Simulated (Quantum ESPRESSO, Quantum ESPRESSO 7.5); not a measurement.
**2H-WSSe, 1 layer, stepped through the field along the normal**

What law, if any, do the results for 2H-WSSe, 1 layer follow against the field along the normal?

Program: Quantum ESPRESSO 7.5. Level of theory: plane-wave DFT, PBE, PseudoDojo fully relativistic norm-conserving pseudopotentials (geometry by pw.x at PBE-D3(BJ), GBRV ultrasoft). Results are calculated unless marked as measured.

**1. Set-up**

The cell holds 3 atoms: 1 Se, 1 W and 1 S. Its edges and angles: a = 3.250 Å, b = 3.250 Å, c = 20.605 Å, α = 90.0°, β = 90.0°, γ = 120.0°. It derives from WSSe. Vacuum lies along c.

Set-up: Cell and atoms are relaxed without a field with a D3(BJ) correction and then held. Sawtooth field with dipole correction, 17 Å of vacuum in the starting cell, Fermi-Dirac smearing of 0.002 Ry; bands along a path at each field. Spin-orbit coupling with fully relativistic files.

Members -0.1, 0.2 and -0.2 took the same steps and show in the table alone.

This sheet is a model structure: its symmetry is held, and its stability is not tested here.

**2. Relaxing cell and ions of the reference**

What the set-up leaves free in this member is relaxed.

ref.relax.in reads:

```
&control
  prefix = 'ref.relax'
  outdir = './out'
  pseudo_dir = './pseudo'
  nstep = 80
  forc_conv_thr = 0.0004
  calculation = 'vc-relax'
  etot_conv_thr = 1e-06
/
&system
  ibrav = 0
  nat = 3
  ntyp = 3
  ecutwfc = 50
  ecutrho = 250
  vdw_corr = 'grimme-d3'
  dftd3_version = 4
  occupations = 'smearing'
  smearing = 'fd'
  degauss = 0.004
/
&electrons
  conv_thr = 1e-09
  mixing_beta = 0.4
  electron_maxstep = 120
  mixing_mode = 'plain'
/
&ions
/
&cell
  cell_dofree = '2Dxy'
  press_conv_thr = 0.3
/
ATOMIC_SPECIES
  Se  78.9710  se_pbe_v1.uspp.F.UPF
  W   183.8400  w_pbe_v1.2.uspp.F.UPF
  S   32.0600  s_pbe_v1.4.uspp.F.UPF
CELL_PARAMETERS angstrom
  3.25000000000000 0.00000000000000 0.00000000000000
  -1.62500000000000 2.81458256229943 0.00000000000000
  0.00000000000000 0.00000000000000 20.60481280840027
ATOMIC_POSITIONS crystal
  Se  0.333333333300 0.666666666700 0.412524980403
  W   0.000000000000 0.000000000000 0.505256710213
  S   0.333333333300 0.666666666700 0.587475019597
K_POINTS automatic
  12 12 1 0 0 0
```

Started as:

```sh
$ OMP_NUM_THREADS=1 mpirun -n 4 pw.x -nk 4 -in ref.relax.in > ref.relax.out
```

Log:

```text
Program PWSCF v.7.5 starts
[citation notice left out]

     Parallel version (MPI & OpenMP), running on       4 processor cores
     Number of MPI processes:                 4
     Threads/MPI process:                     1

     MPI processes distributed on     1 nodes
[...]
Current dimensions of program PWSCF are:
     Max number of different atomic species (ntypx) = 10
     Max number of k-points (npk) =  40000
     Max angular momentum in pseudopotentials (lmaxx) =  4
     Message from routine setup:
     using ibrav=0 with symmetry is DISCOURAGED, use correct ibrav instead

     K-points division:     npool     =       4
     Subspace diagonalization in iterative solution of the eigenvalue problem:
     a serial algorithm will be used

     G-vector sticks info
     --------------------
     sticks:   dense  smooth     PW     G-vecs:    dense   smooth      PW
     Sum         649     511    163                84951    60601   10015

     Using Slab Decomposition

     bravais-lattice index     =            0
     lattice parameter (alat)  =       6.1416  a.u.
     unit-cell volume          =    1271.9283 (a.u.)^3
     number of atoms/cell      =            3
     number of atomic types    =            3
     number of electrons       =        26.00
     number of Kohn-Sham states=           17
     kinetic-energy cutoff     =      50.0000  Ry
     charge density cutoff     =     250.0000  Ry
     scf convergence threshold =      1.0E-09
     mixing beta               =       0.4000
     number of iterations used =            8  plain     mixing
     energy convergence thresh.=      1.0E-06
     force convergence thresh. =      4.0E-04
     press convergence thresh. =      3.0E-01
     Exchange-correlation=  SLA  PW   PBX  PBC
                           (   1   4   3   4   0   0   0)
     nstep                     =           80

     celldm(1)=   6.141610  celldm(2)=   0.000000  celldm(3)=   0.000000
     celldm(4)=   0.000000  celldm(5)=   0.000000  celldm(6)=   0.000000

     crystal axes: (cart. coord. in units of alat)
               a(1) = (   1.000000   0.000000   0.000000 )
               a(2) = (  -0.500000   0.866025   0.000000 )
               a(3) = (   0.000000   0.000000   6.339942 )

     reciprocal axes: (cart. coord. in units 2 pi/alat)
               b(1) = (  1.000000  0.577350 -0.000000 )
               b(2) = (  0.000000  1.154701  0.000000 )
               b(3) = (  0.000000 -0.000000  0.157730 )

     PseudoPot. # 1 for Se read from file:
     ./pseudo/se_pbe_v1.uspp.F.UPF
     Pseudo is Ultrasoft + core correction, Zval =  6.0
     Generated by new atomic code, or converted to UPF format
     Using radial grid of  877 points,  6 beta functions with:
                l(1) =   0
                l(2) =   0
                l(3) =   1
                l(4) =   1
                l(5) =   2
                l(6) =   2
     Q(r) pseudized with  8 coefficients,  rinner =    1.300   1.300   1.300
                                                       1.300   1.300

     PseudoPot. # 2 for W  read from file:
     ./pseudo/w_pbe_v1.2.uspp.F.UPF
     Pseudo is Ultrasoft + core correction, Zval = 14.0
     Generated by new atomic code, or converted to UPF format
     Using radial grid of  923 points,  8 beta functions with:
                l(1) =   0
                l(2) =   0
                l(3) =   0
                l(4) =   1
                l(5) =   1
                l(6) =   2
                l(7) =   2
                l(8) =   3
     Q(r) pseudized with  6 coefficients,  rinner =    1.350   1.350   1.350
                                                       1.350   1.350   1.350
                                                       1.350

     PseudoPot. # 3 for S  read from file:
     ./pseudo/s_pbe_v1.4.uspp.F.UPF
     Pseudo is Ultrasoft + core correction, Zval =  6.0
     Generated by new atomic code, or converted to UPF format
     Using radial grid of  907 points,  6 beta functions with:
                l(1) =   0
                l(2) =   0
                l(3) =   1
                l(4) =   1
                l(5) =   2
                l(6) =   2
     Q(r) pseudized with  8 coefficients,  rinner =    1.300   1.300   1.300
                                                       1.300   1.300

     atomic species   valence    mass     pseudopotential
     Se                6.00    78.97100     Se( 1.00)
     W                14.00   183.84000     W ( 1.00)
     S                 6.00    32.06000     S ( 1.00)

      6 Sym. Ops. (no inversion) found

   Cartesian axes

     site n.     atom                  positions (alat units)
         1        Se     tau(   1) = (  -0.0000000   0.5773503   2.6153846  )
         2        W      tau(   2) = (   0.0000000   0.0000000   3.2032984  )
         3        S      tau(   3) = (  -0.0000000   0.5773503   3.7245578  )

     --------------------------------------------
     DFT-D3 Dispersion Correction (3-body terms):
     --------------------------------------------
       Reference C6 values for interpolation:

         atom   Coordination number   C6
         S          0.000           268.01
         S          0.995           261.99
         S          1.990           251.62
         Se         0.000           427.35
         Se         0.990           427.57
         Se         1.981           421.05
         W          0.000          1628.72
         W          1.929          1086.81
         W         10.915           796.19

       Values used:

         atom   Coordination number  R0_AB[au]  C6      C8
         Se         3.926            3.332    421.05  29958.36
         W          8.973            3.766    796.19 128250.55
         S          3.356            3.128    251.62  12327.25

         Molecular C6 ( Ry / a.u.^6 ) =      4169.08

     number of k points=    19  Fermi-Dirac smearing, width (Ry)=  0.0040
                       cart. coord. in units 2pi/alat
        k(    1) = (   0.0000000   0.0000000   0.0000000), wk =   0.0138889
        k(    2) = (   0.0000000   0.0962250   0.0000000), wk =   0.0833333
        k(    3) = (   0.0000000   0.1924501   0.0000000), wk =   0.0833333
        k(    4) = (   0.0000000   0.2886751   0.0000000), wk =   0.0833333
        k(    5) = (   0.0000000   0.3849002   0.0000000), wk =   0.0833333
        k(    6) = (   0.0000000   0.4811252   0.0000000), wk =   0.0833333
        k(    7) = (   0.0000000  -0.5773503   0.0000000), wk =   0.0416667
        k(    8) = (   0.0833333   0.1443376   0.0000000), wk =   0.0833333
[...]
Total force =     0.104633     Total SCF correction =     0.000153

     Computing stress (Cartesian axis) and pressure

     negative rho (up, down):  6.585E-02 0.000E+00
          total   stress  (Ry/bohr**3)                   (kbar)     P=      -33.56
  -0.00014606  -0.00000000  -0.00000000          -21.49       -0.00       -0.00
  -0.00000000  -0.00014606  -0.00000000           -0.00      -21.49       -0.00
   0.00000000   0.00000000  -0.00039220            0.00        0.00      -57.69

     Energy error            =      2.0E-02 Ry
     Gradient error          =      7.8E-02 Ry/Bohr
     Cell gradient error     =      2.1E+01 kbar

     number of scf cycles    =   2
     number of bfgs steps    =   1

     enthalpy           old  =    -227.0242025657 Ry
     enthalpy           new  =    -227.0445116012 Ry

     CASE: enthalpy          _new < enthalpy          _old

     new trust radius        =       0.1151700315 bohr
     new conv_thr            =       0.0000000010 Ry

     new unit-cell volume =   1244.64416 a.u.^3 (   184.43724 Ang^3 )
     density =      2.65480 g/cm^3

CELL_PARAMETERS (angstrom)
   3.214953159  -0.000000000   0.000000000
  -1.607476579   2.784231107   0.000000000
   0.000000000   0.000000000  20.604812808

ATOMIC_POSITIONS (crystal)
Se               0.3333333333        0.6666666667        0.4181717303
W                0.0000000000        0.0000000000        0.5047700206
S                0.3333333333        0.6666666667        0.5823149593

[...]
NEW-OLD atomic charge density approx. for the potential
     New effective cutoffs (rho, wfc):  254.79   51.08

     Check: negative core charge=   -0.000001

     negative rho (up, down):  6.621E-02 0.000E+00

     total cpu time spent up to now is       53.5 secs

     per-process dynamical memory:    99.6 Mb

     Self-consistent Calculation

     iteration #  1     ecut=    50.00 Ry     beta= 0.40
     Davidson diagonalization with overlap
     ethr =  1.00E-06,  avg # of iterations =  9.9

     negative rho (up, down):  6.619E-02 0.000E+00

     total cpu time spent up to now is       57.4 secs

     total energy              =    -227.05725114 Ry
     estimated scf accuracy    <       0.00295950 Ry

[...]
iteration # 10     ecut=    50.00 Ry     beta= 0.40
[...]
negative rho (up, down):  6.616E-02 0.000E+00

[...]
End of self-consistent calculation

[...]
the Fermi energy is     0.4790 ev

!    total energy              =    -227.05836558 Ry
     estimated scf accuracy    <          3.7E-10 Ry
     smearing contrib. (-TS)   =      -0.00000000 Ry
     internal energy E=F+TS    =    -227.05836557 Ry

     The total energy is F=E-TS. E is the sum of the following terms:
     one-electron contribution =   -1102.72535970 Ry
     hartree contribution      =     551.43238561 Ry
     xc contribution           =     -79.38369809 Ry
     ewald contribution        =     403.68799611 Ry
     DFT-D3 Dispersion         =      -0.06968951 Ry

     convergence has been achieved in  10 iterations

     negative rho (up, down):  6.616E-02 0.000E+00

     Forces acting on atoms (cartesian axes, Ry/au):

     atom    1 type  1   force =     0.00000000    0.00000000    0.03969507
     atom    2 type  2   force =    -0.00000000   -0.00000000   -0.00334760
     atom    3 type  3   force =     0.00000000    0.00000000   -0.03634747

     Total force =     0.053926     Total SCF correction =     0.000076

     Computing stress (Cartesian axis) and pressure

     negative rho (up, down):  6.616E-02 0.000E+00
          total   stress  (Ry/bohr**3)                   (kbar)     P=      -15.36
  -0.00005683  -0.00000000   0.00000000           -8.36       -0.00        0.00
  -0.00000000  -0.00005683   0.00000000           -0.00       -8.36        0.00
   0.00000000   0.00000000  -0.00019948            0.00        0.00      -29.35

     Energy error            =      1.4E-02 Ry
     Gradient error          =      4.0E-02 Ry/Bohr
     Cell gradient error     =      8.4E+00 kbar

     number of scf cycles    =   3
     number of bfgs steps    =   2

     enthalpy           old  =    -227.0445116012 Ry
     enthalpy           new  =    -227.0583655759 Ry

     CASE: enthalpy          _new < enthalpy          _old

     new trust radius        =       0.1179059648 bohr
     new conv_thr            =       0.0000000010 Ry

     new unit-cell volume =   1233.05655 a.u.^3 (   182.72013 Ang^3 )
     density =      2.67975 g/cm^3

CELL_PARAMETERS (angstrom)
   3.199952597  -0.000000000   0.000000000
  -1.599976298   2.771240240   0.000000000
   0.000000000   0.000000000  20.604812808

ATOMIC_POSITIONS (crystal)
Se               0.3333333333        0.6666666667        0.4211998165
W               -0.0000000000       -0.0000000000        0.5044995954
S                0.3333333333        0.6666666667        0.5795572983

[...]
NEW-OLD atomic charge density approx. for the potential
     New effective cutoffs (rho, wfc):  257.05   51.56

     Check: negative core charge=   -0.000001

     negative rho (up, down):  6.668E-02 0.000E+00

     total cpu time spent up to now is       78.4 secs

     per-process dynamical memory:    99.6 Mb

[...]
!    total energy              =    -227.06221452 Ry
[...]
Total force =     0.009326     Total SCF correction =     0.000061
[...]
number of bfgs steps    =   3
[...]
new trust radius        =       0.0191071924 bohr
[...]
!    total energy              =    -227.06243111 Ry
[...]
Total force =     0.002842     Total SCF correction =     0.000029
[...]
number of bfgs steps    =   4
[...]
new trust radius        =       0.0058573083 bohr
[...]
!    total energy              =    -227.06248406 Ry
[...]
Total force =     0.003119     Total SCF correction =     0.000023
[...]
number of bfgs steps    =   5
[...]
WARNING: bfgs curvature condition failed, Theta= 0.968
     new trust radius        =       0.0064430391 bohr
[...]
!    total energy              =    -227.06253693 Ry
[...]
Total force =     0.002642     Total SCF correction =     0.000014
[...]
number of bfgs steps    =   6
[...]
new trust radius        =       0.0096645587 bohr
[...]
!    total energy              =    -227.06259451 Ry
[...]
Total force =     0.001625     Total SCF correction =     0.000020
[...]
number of bfgs steps    =   7
[...]
new trust radius        =       0.0143640343 bohr
[...]
!    total energy              =    -227.06262694 Ry
[...]
Total force =     0.000004     Total SCF correction =     0.000023
[...]
number of bfgs steps    =   8
[...]
new trust radius        =       0.0001133640 bohr
[...]
!    total energy              =    -227.06262694 Ry
[...]
Total force =     0.000002     Total SCF correction =     0.000006
[...]
Self-consistent Calculation

     iteration #  1     ecut=    50.00 Ry     beta= 0.40
     Davidson diagonalization with overlap
     ethr =  1.00E-06,  avg # of iterations = 14.1

     negative rho (up, down):  6.314E-02 0.000E+00

     total cpu time spent up to now is      228.8 secs

     total energy              =    -227.03991612 Ry
     estimated scf accuracy    <       0.11451861 Ry

     iteration #  2     ecut=    50.00 Ry     beta= 0.40
[...]
[key lines of the parts left out:]
the Fermi energy is     0.4965 ev
convergence has been achieved in   5 iterations
```

Elapsed: 4.3 min, on 4 MPI ranks of Arm Neoverse V1, shared host; peak memory 1 GiB.

The steps of the relaxation:

```csv
step,energy less that of the first step (eV),largest force (eV/Å),volume (Å³)
1,0.0000,2.6919,188.48
2,-0.2763,1.9943,186.45
3,-0.4648,1.0206,184.44
4,-0.5172,0.1955,182.72
5,-0.5201,0.0531,183.28
6,-0.5208,0.0614,183.59
7,-0.5216,0.0527,183.93
8,-0.5223,0.0325,184.43
9,-0.5228,0.0001,185.18
10,-0.5228,0.0000,185.19
11,-0.5218,0.0001,185.19
```

| cell as run | before | after | change |
| --- | --- | --- | --- |
| a (Å) | 3.250 | 3.221 | -0.9 % |
| b (Å) | 3.250 | 3.221 | -0.9 % |

The atoms that moved most (Å, along periodic axes as changes of fractional coordinates times the final cell, across vacuum about the mean position):

| atom | dx | dy | dz | length |
| --- | --- | --- | --- | --- |
| Se1 | 0.000 | 0.000 | 0.178 | 0.178 |
| S3 | 0.000 | 0.000 | -0.164 | 0.164 |
| W2 | 0.000 | 0.000 | -0.014 | 0.014 |

The relaxed structure:

```
CELL_PARAMETERS angstrom
3.22149 0.00000 0.00000
-1.61075 2.78990 0.00000
0.00000 0.00000 20.60481
ATOMIC_POSITIONS crystal
Se 0.33333 0.66667 0.42115
W 0.00000 0.00000 0.50459
S 0.33333 0.66667 0.57951
```

 The last row is no step: it is a fresh SCF in the final cell with a new plane-wave basis, +1 meV from the row before.

Read from the output:

```
free energy  : -3089.3434 eV
Fermi energy : 0.4964 eV
```

[end of part 1 of 4]

[Logs are printed without paths, hosts, clocks, repeated set-up lines and the standing remarks that a program may print on its own settings, such as how far it seeks lower states.]

[Hosts, paths, dates, database ids (printed as entryN), source tags and the programs' standing remarks are cut or masked in the printed files.]

[Maps of the electrostatic potential energy from the unnamed code leave out the sawtooth potential of an applied field or a dipole correction, so their vacuum need not be flat; planar profiles and work functions include it.]
